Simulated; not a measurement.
# Scatterers in a linear Tc chain, part 2 of 7

Aim: how strongly do single defects scatter electrons in this chain?

DFT PBEsol, plane waves, PAW; relaxation of a chain's period (the session's first sound run).

So far. Step 2 (The relaxed wire): The cell's length comes to 2.146 Å with no moment. That is -22 % against the start, more than a small adjustment.

## 3. The perfect wire

This step: DFT PBEsol, plane waves, PAW; channels and complex bands of a perfect chain.

At the relaxed period the Bloch states of the perfect chain are found at each energy: those that move forward count the open channels, and those that decay describe how a disturbance dies away inside the wire itself. An energy step of 0.035 eV is under the 0.039 eV that the program asks for its thermal average at 300 K.

Contents of input.yaml:

```yaml
crystal:
  lattice:
    - [7.5, 0.0, 0.0]
    - [0.0, 7.5, 0.0]
    - [0.0, 0.0, 2.1458741383]
  atoms:
    - { symbol: Tc, position: [0.5, 0.5, 0.0] }
kpoints:
  mp_grid: { grid: [1, 1, 38] }
scf:
  occupations: { method: fermi_dirac, width: 0.05 }
hamiltonian:
  xc: pbesol
output:
  transmission:
    e_range: [-2, 2]
    de: 0.035
    kmesh: [1, 1]
    reduced_basis: true
    leads: [[0, 0]]
```

Command:

```sh
> dft run input.yaml --threads 4 --pin off --max-ram 8192MiB --backend cpu --events-out ev --progress --plain --runs-dir out
```

Numbers of over 12 decimals in the logs are rounded to 6 here.

Output:

```text
[...]
Crystal: 1 atoms, lattice volume = 120.705 Å³
Basis set: ecut = 500 eV, 3055 PW (Γ)
Bands: 12, of which v1, the nominal top of the filled ones, is band 8 counted from 1 (7 counted from 0)
Symmetry: 16 space group operations
[...]
k-points: 20 of 38
[...]
SCF iter   1: F=—  HF=-5333.918918 eV  |F-HF|=—  |Δ(HF+E_count)|=         —  Δρ=3.39e-2  dr2=3.08e0  ethr=3.10e-3  ⟨swp⟩=6.4  Hψ=1503  notcnv=0
[...]
SCF iter   7: F=-5332.939519 eV  HF=-5332.939519 eV  |F-HF|=2.08e-8  |Δ(HF+E_count)|=   3.55e-7  Δρ=5.50e-6  dr2=2.15e-8  ethr=6.67e-10  ⟨swp⟩=1.5  Hψ=780  notcnv=0
SCF 1 converged in 7 iterations: F = -5332.939519 eV  dr2 = 2.15e-8
[...]
transmission: 3 of 18 steps passed
transmission: 6 of 18 steps passed
[...]
transmission: 18 of 18 steps passed
SCF converged after 7 iterations
Free energy (F): -5332.939519 eV
[...]
Internal energy: -5332.923409 eV  (E = F + TS)
E sigma→0 (E₀):  -5332.931464 eV
Entropy (-TS):   -0.016110 eV (-16.110 meV/atom)
Fermi energy:    -1.583228 eV
[...]
--- Band table (eV; the first three rows and the last of 20) ---
  k-point 0: bands = [... 4 lower, -7.1425, -3.1406, -3.0305, -3.0185, 0.8990, 0.8990, 2.5953, 2.5953]
  k-point 1: bands = [... 4 lower, -7.0679, -3.1186, -3.0178, -3.0059, 0.8421, 0.8421, 2.5848, 2.5848]
  k-point 2: bands = [... 4 lower, -6.8466, -3.0522, -2.9799, -2.9682, 0.6645, 0.6645, 2.5728, 2.5728]
  k-point 19: bands = [... 4 lower, -5.9581, -5.9581, -0.7453, -0.7442, 1.2914, 5.1731, 9.1032, 9.1032]
--- Transmission ---
  basis      : 593 plane waves across, 3 finite elements along
  points     : 1, standing for a mesh of 1 x 1
  filling    : by the input's occupations and mesh, since the crystals that have channels conduct as metals do. If one of these is a semiconductor, that mesh has misplaced its level
  energies   : 115 from -2.000000 to 1.990000 eV about the Fermi level, 0.035000 eV apart; the leads are filled to 0.000000 eV, and channels, transmission and decay are at -0.005000 eV
  crystal 0  : Tc1, at the sites [0, 0], period 2.1459 Å: whole cells are its period
    offset         : up to 0.0000 Å between an atom of the period and one for which it stands
    filled         : 5.0 meV under the level at which it is neutral
    channels       : 6.000000e0 a spin
    conductance    : 8.2646e14 S/m² at 300 K; may be off by some 0.0 % by where its bands' edges are placed, 0.0 % from the distance to neutral
```

Elapsed: 3.3 s, on 4 threads of AMD EPYC 9R45, shared host; peak memory 0.53 GiB; 11 s of CPU time.

In the SCF lines HF is the Harris–Foulkes energy and dr2 the Hartree energy of the density residual, in eV; the loop may stop once dr2 is under the threshold and the program's other checks hold. Hψ counts applications of the Hamiltonian.

Numbers from this step:

```yaml
energy_at_zero_smearing: -5332.9315 eV
channels_at_the_energy_nearest_the_fermi_level_one_spin: 6
conductance_of_the_lead_as_this_run_defines_it: 6.000 G₀
band_gap: 0 eV
```

The open channels of the lead, one spin by energy, zero at the Fermi level:

```tsv
energy (eV)	open channels of the lead, one spin
-2.000	3
-1.895	3
-1.790	3
-1.685	3
-1.615	3
-1.510	4
-1.405	6
-1.300	6
-1.195	6
-1.090	6
-0.985	6
-0.915	6
-0.810	6
-0.705	6
-0.600	6
-0.495	6
-0.390	6
-0.285	6
-0.215	6
-0.110	6
-0.005	6
0.100	6
0.205	6
0.310	6
0.415	6
0.485	6
0.590	6
0.695	6
0.800	6
0.905	4
1.010	4
1.115	4
1.185	4
1.290	4
1.395	4
1.500	4
1.605	4
1.710	4
1.815	4
1.885	4
```

The slowest values at each energy, most degenerate partners merged, listed up to 1.5 1/Å. Table of Im kz of the slowest decaying states by energy, zero at the Fermi level:

```tsv
energy (eV)	decay 1 (Å⁻¹)	decay 2 (Å⁻¹)	decay 3 (Å⁻¹)	decay 4 (Å⁻¹)
-2.000	0.348	0.497	0.504	1.23
-1.790	0.252	0.395	0.402	1.21
-1.615	0.125	0.278	0.288	1.19
-1.405	1.17	1.27	1.40	-
-1.195	1.14	1.25	1.38	-
-0.985	1.12	1.23	1.36	-
-0.810	1.10	1.21	1.35	-
-0.600	1.07	1.18	1.32	1.49
-0.390	1.05	1.16	1.30	1.47
-0.215	1.02	1.14	1.28	1.46
-0.005	0.995	1.12	1.26	1.44
0.205	0.966	1.09	1.24	1.42
0.415	0.936	1.06	1.21	1.40
0.590	0.911	1.04	1.19	1.38
0.800	0.879	1.01	1.17	1.36
1.010	0.223	0.223	0.846	0.987
1.185	0.311	0.311	0.817	0.963
1.395	0.386	0.386	0.781	0.933
1.605	0.443	0.444	0.743	0.903
1.815	0.490	0.491	0.703	0.871
```

By hand: the program gives 8.2646 × 10^14 S/m² over the cell's cross-section of 56.25 Å² = 5.625 × 10^-19 m², so one cell conducts 4.649 × 10^-4 S. Divided by G0 = 2e²/h = 7.748 × 10^-5 S this is 6.00 G0, a resistance of 2.15 kΩ.

At the computed energy nearest the Fermi level there are 6 channels a spin, and the thermal average gives 6.00 G₀.

## 4. Relaxation of the scattering region, spin none, defect CC set into the chain

This step: DFT PBEsol, plane waves, PAW; relaxation of a junction in a chain, ends held.

System of this step: linear Tc chain, CC set into the chain. The cell holds 14 atoms: 12 Tc and 2 C. Cell: a = 7.500 Å, b = 7.500 Å, c = 28.523 Å, α = 90.0°, β = 90.0°, γ = 90.0°. Regions: held atoms, 7 atoms (7 Tc); free atoms, 7 atoms (5 Tc and 2 C). Vacuum lies along a and b. The structure's axis is c.

7 atoms at the defect are free to relax, while 7 stay where the perfect chain has them, so that the ends still repeat as a lead.

Contents of input.yaml:

```yaml
crystal:
  lattice:
    - [7.5, 0.0, 0.0]
    - [0.0, 7.5, 0.0]
    - [0.0, 0.0, 28.5232896595]
  atoms:
    - { symbol: Tc, position: [0.5, 0.5, 0.0] }
    - { symbol: Tc, position: [0.5, 0.5, 0.075232351] }
    - { symbol: Tc, position: [0.5, 0.5, 0.150464702] }
    - { symbol: Tc, position: [0.5, 0.5, 0.225697053] }
    - { symbol: Tc, position: [0.5, 0.5, 0.300929404] }
    - { symbol: Tc, position: [0.5, 0.5, 0.376161755] }
    - { symbol: Tc, position: [0.5, 0.5, 0.451394106] }
    - { symbol: Tc, position: [0.5, 0.5, 0.623838245] }
    - { symbol: Tc, position: [0.5, 0.5, 0.699070596] }
    - { symbol: Tc, position: [0.5, 0.5, 0.774302947] }
    - { symbol: Tc, position: [0.5, 0.5, 0.849535298] }
    - { symbol: Tc, position: [0.5, 0.5, 0.924767649] }
    - { symbol: C, position: [0.5, 0.5, 0.525666745] }
    - { symbol: C, position: [0.5, 0.5, 0.570191763] }
kpoints:
  mp_grid: { grid: [1, 1, 3] }
scf:
  occupations: { method: fermi_dirac, width: 0.05 }
hamiltonian:
  xc: pbesol
relax:
  constraints: [{ sites: [0, 1, 2, 3, 9, 10, 11] }]
  f_tol: 0.03
  max_steps: 40
```

Output:

```text
[...]
Crystal: 14 atoms, lattice volume = 1604.435 Å³
Basis set: ecut = 500 eV, 40865 PW (Γ), exchange–correlation on 120×120×432 points (8 copies of the dense FFT grid, shifted against one another)
Bands: 113, of which v1, the nominal top of the filled ones, is band 94 counted from 1 (93 counted from 0)
Symmetry: 8 space group operations
[...]
k-points: 2 of 3 (time reversal used)
[...]
SCF iter   1: F=—  HF=-64497.121819 eV  |F-HF|=—  |Δ(HF+E_count)|=         —  Δρ=4.29e-2  dr2=7.09e1  ethr=3.10e-3  ⟨swp⟩=7.0  Hψ=911  notcnv=0
[...]
SCF iter  12: F=-64481.876098 eV  HF=-64481.876109 eV  |F-HF|=1.13e-5  |Δ(HF+E_count)|=   2.81e-6  Δρ=1.50e-5  dr2=1.30e-5  ethr=1.20e-8  ⟨swp⟩=5.0  Hψ=778  notcnv=0
SCF 1 converged in 12 iterations: F = -64481.876098 eV  dr2 = 1.30e-5
[...]
relax step   1: F+E_penalty+E_count = -64481.87609766 eV  Δ(F+E_penalty+E_count) = +0.000e0 eV  max|allowed force component| = 1.763e1 eV/Å  Δτ_max = 0.0000 Å  (12 SCF iters, dr2 threshold 2.25e-5 eV, accepted)
[...]
SCF iter   1: F=—  HF=-64484.680833 eV  |F-HF|=—  |Δ(HF+E_count)|=         —  Δρ=1.32e-2  dr2=9.03e0  ethr=3.10e-3  ⟨swp⟩=6.0  Hψ=581  notcnv=0
[...]
SCF iter   9: F=-64484.283555 eV  HF=-64484.283572 eV  |F-HF|=1.77e-5  |Δ(HF+E_count)|=   4.89e-6  Δρ=2.59e-5  dr2=2.84e-5  ethr=5.32e-8  ⟨swp⟩=3.0  Hψ=721  notcnv=0
SCF 2 converged in 9 iterations: F = -64484.283555 eV  dr2 = 2.84e-5
relax step   2: F+E_penalty+E_count = -64484.28355455 eV  Δ(F+E_penalty+E_count) = -2.407e0 eV  max|allowed force component| = 8.330e0 eV/Å  Δτ_max = 0.1928 Å  (9 SCF iters, dr2 threshold 1.00e-4 eV, accepted)
SCF iter   1: F=—  HF=-64485.827691 eV  |F-HF|=—  |Δ(HF+E_count)|=         —  Δρ=1.10e-2  dr2=8.45e0  ethr=3.10e-3  ⟨swp⟩=4.0  Hψ=530  notcnv=0
[...]
SCF iter   9: F=-64485.347114 eV  HF=-64485.347153 eV  |F-HF|=3.96e-5  |Δ(HF+E_count)|=   7.30e-6  Δρ=2.72e-5  dr2=4.35e-5  ethr=5.32e-8  ⟨swp⟩=3.5  Hψ=772  notcnv=0
SCF 3 converged in 9 iterations: F = -64485.347114 eV  dr2 = 4.35e-5
[...]
relax step   3: F+E_penalty+E_count = -64485.34711380 eV  Δ(F+E_penalty+E_count) = -1.064e0 eV  max|allowed force component| = 2.422e0 eV/Å  Δτ_max = 0.1175 Å  (9 SCF iters, dr2 threshold 1.00e-4 eV, accepted)
[...]
relax step   4: F+E_penalty+E_count = -64485.31156054 eV  Δ(F+E_penalty+E_count) = +3.555e-2 eV  max|allowed force component| = 3.908e0 eV/Å  Δτ_max = 0.1089 Å  (8 SCF iters, dr2 threshold 1.00e-4 eV, rejected (line search))
[...]
relax step   5: F+E_penalty+E_count = -64485.42537522 eV  Δ(F+E_penalty+E_count) = -7.826e-2 eV  max|allowed force component| = 4.707e-1 eV/Å  Δτ_max = 0.0545 Å  (11 SCF iters, accepted)
[...]
relax step   6: F+E_penalty+E_count = -64485.42728239 eV  Δ(F+E_penalty+E_count) = -1.907e-3 eV  max|allowed force component| = 3.544e-2 eV/Å  Δτ_max = 0.0077 Å  (7 SCF iters, dr2 threshold 1.38e-5 eV, accepted)
SCF iter   1: F=—  HF=-64485.425713 eV  |F-HF|=—  |Δ(HF+E_count)|=         —  Δρ=1.46e-4  dr2=1.27e-3  ethr=9.11e-6  ⟨swp⟩=1.0  Hψ=276  notcnv=0
[...]
SCF iter   7: F=-64485.427327 eV  HF=-64485.427327 eV  |F-HF|=2.31e-8  |Δ(HF+E_count)|=   1.86e-8  Δρ=8.09e-7  dr2=2.98e-8  ethr=5.32e-11  ⟨swp⟩=4.5  Hψ=710  notcnv=0
SCF 7 converged in 7 iterations: F = -64485.427327 eV  dr2 = 2.98e-8
relax step   7: F+E_penalty+E_count = -64485.42732727 eV  Δ(F+E_penalty+E_count) = -4.489e-5 eV  max|allowed force component| = 5.106e-3 eV/Å  Δτ_max = 0.0023 Å  (7 SCF iters, accepted)
SCF converged after 7 iterations
Free energy (F): -64485.427327 eV
[...]
Internal energy: -64485.140556 eV  (E = F + TS)
E sigma→0 (E₀):  -64485.283942 eV
Entropy (-TS):   -0.286771 eV (-20.484 meV/atom)
Fermi energy:    -1.690760 eV
[...]
--- Forces (eV/Å), atoms counted from 1 ---
  atom   1  Tc     0.00000000     0.00000000     0.85915870
  atom   2  Tc    -0.00000000     0.00000000    -0.65266092
  atom   3  Tc    -0.00000000     0.00000000    -0.26846755
  atom   4  Tc     0.00000000     0.00000000    -0.21851398
  atom   5  Tc     0.00000000     0.00000000    -0.00071803
  atom   6  Tc    -0.00000000     0.00000000    -0.00141524
  atom   7  Tc    -0.00000000     0.00000000     0.00257802
  atom   8  Tc     0.00000000     0.00000000    -0.00131842
  atom   9  Tc     0.00000000     0.00000000     0.00510608
  atom  10  Tc     0.00000000     0.00000000     1.25282172
  atom  11  Tc     0.00000000     0.00000000    -0.10347131
  atom  12  Tc    -0.00000000     0.00000000    -0.87198070
  atom  13  C      0.00000000     0.00000000    -0.00188728
  atom  14  C      0.00000000     0.00000000     0.00072419
  max |Σ_I F_I| component: 4.47e-5 eV/Å
--- Relaxed structure (7 steps of the walk, 6 accepted, 0 SCFs on fresh bases) ---
  F+E_penalty+E_count = -64485.42732727 eV   max|allowed force component| = 5.106e-3 eV/Å
  atoms:
    - { symbol: Tc, position: [0.5, 0.5, 0.0] }
    - { symbol: Tc, position: [0.5, 0.5, 0.075232] }
    - { symbol: Tc, position: [0.5, 0.5, 0.150465] }
    - { symbol: Tc, position: [0.5, 0.5, 0.225697053] }
    - { symbol: Tc, position: [0.5, 0.5, 0.297258] }
    - { symbol: Tc, position: [0.5, 0.5, 0.377650] }
    - { symbol: Tc, position: [0.5, 0.5, 0.446069] }
    - { symbol: Tc, position: [0.5, 0.5, 0.627850] }
    - { symbol: Tc, position: [0.5, 0.5, 0.696657] }
    - { symbol: Tc, position: [0.5, 0.5, 0.774302947] }
    - { symbol: Tc, position: [0.5, 0.5, 0.849535298] }
    - { symbol: Tc, position: [0.5, 0.5, 0.924767649] }
    - { symbol: C, position: [0.5, 0.5, 0.515127] }
    - { symbol: C, position: [0.5, 0.5, 0.558953] }
```

Elapsed: 25 s, on 4 threads; peak memory 2.4 GiB; 96 s of CPU time.

Step by step:

```tsv
step	energy less that of the first step (eV)	largest force component (eV/Å)
1	0.0000	17.6314
2	-2.4075	8.3299
3	-3.4710	2.4222
4	-3.4355	3.9078
5	-3.5493	0.4707
6	-3.5512	0.0354
7	-3.5512	0.0051
```

Relaxation step 4 was tried and not accepted.

Forces are held to the 8 operations that the run works with; a distortion that breaks them can't arise in this run.

The atoms that moved most (Å):

```tsv
atom	dx	dy	dz	length
C14	0.000	0.000	-0.321	0.321
C13	0.000	0.000	-0.301	0.301
Tc7	0.000	0.000	-0.152	0.152
Tc8	0.000	0.000	0.114	0.114
Tc5	0.000	0.000	-0.105	0.105
Tc9	0.000	0.000	-0.069	0.069
Tc6	0.000	0.000	0.042	0.042
```

Final coordinates:

```cif
data_structure
_symmetry_space_group_name_H-M 'P 1'
_symmetry_Int_Tables_number 1
_cell_length_a 7.5000
_cell_length_b 7.5000
_cell_length_c 28.5233
_cell_angle_alpha 90.000
_cell_angle_beta 90.000
_cell_angle_gamma 90.000
_cell_volume 1604.44
loop_
_atom_site_label
_atom_site_type_symbol
_atom_site_fract_x
_atom_site_fract_y
_atom_site_fract_z
_atom_site_occupancy
Tc1 Tc 0.50000 0.50000 0.00000 1
Tc2 Tc 0.50000 0.50000 0.07523 1
Tc3 Tc 0.50000 0.50000 0.15046 1
Tc4 Tc 0.50000 0.50000 0.22570 1
Tc5 Tc 0.50000 0.50000 0.29726 1
Tc6 Tc 0.50000 0.50000 0.37765 1
Tc7 Tc 0.50000 0.50000 0.44607 1
Tc8 Tc 0.50000 0.50000 0.62785 1
Tc9 Tc 0.50000 0.50000 0.69666 1
Tc10 Tc 0.50000 0.50000 0.77430 1
Tc11 Tc 0.50000 0.50000 0.84954 1
Tc12 Tc 0.50000 0.50000 0.92477 1
C13 C 0.50000 0.50000 0.51513 1
C14 C 0.50000 0.50000 0.55895 1
```

Numbers from this step:

```yaml
energy_at_zero_smearing: -64485.2839 eV
```

The largest force component on a free atom ends at 0.005 eV/Å, under the limit of 0.03. The first C ends nearest to C at 1.25 Å and Tc at 1.97 Å.

(Continued in part 3 of 7.)

[Logs are printed without paths, hosts, clocks, repeated set-up lines and the standing remarks that a program may print on its own settings, such as how far it seeks lower states.]

[Hosts, paths, dates, database ids (printed as entryN), source tags and the programs' standing remarks are cut or masked in the printed files.]
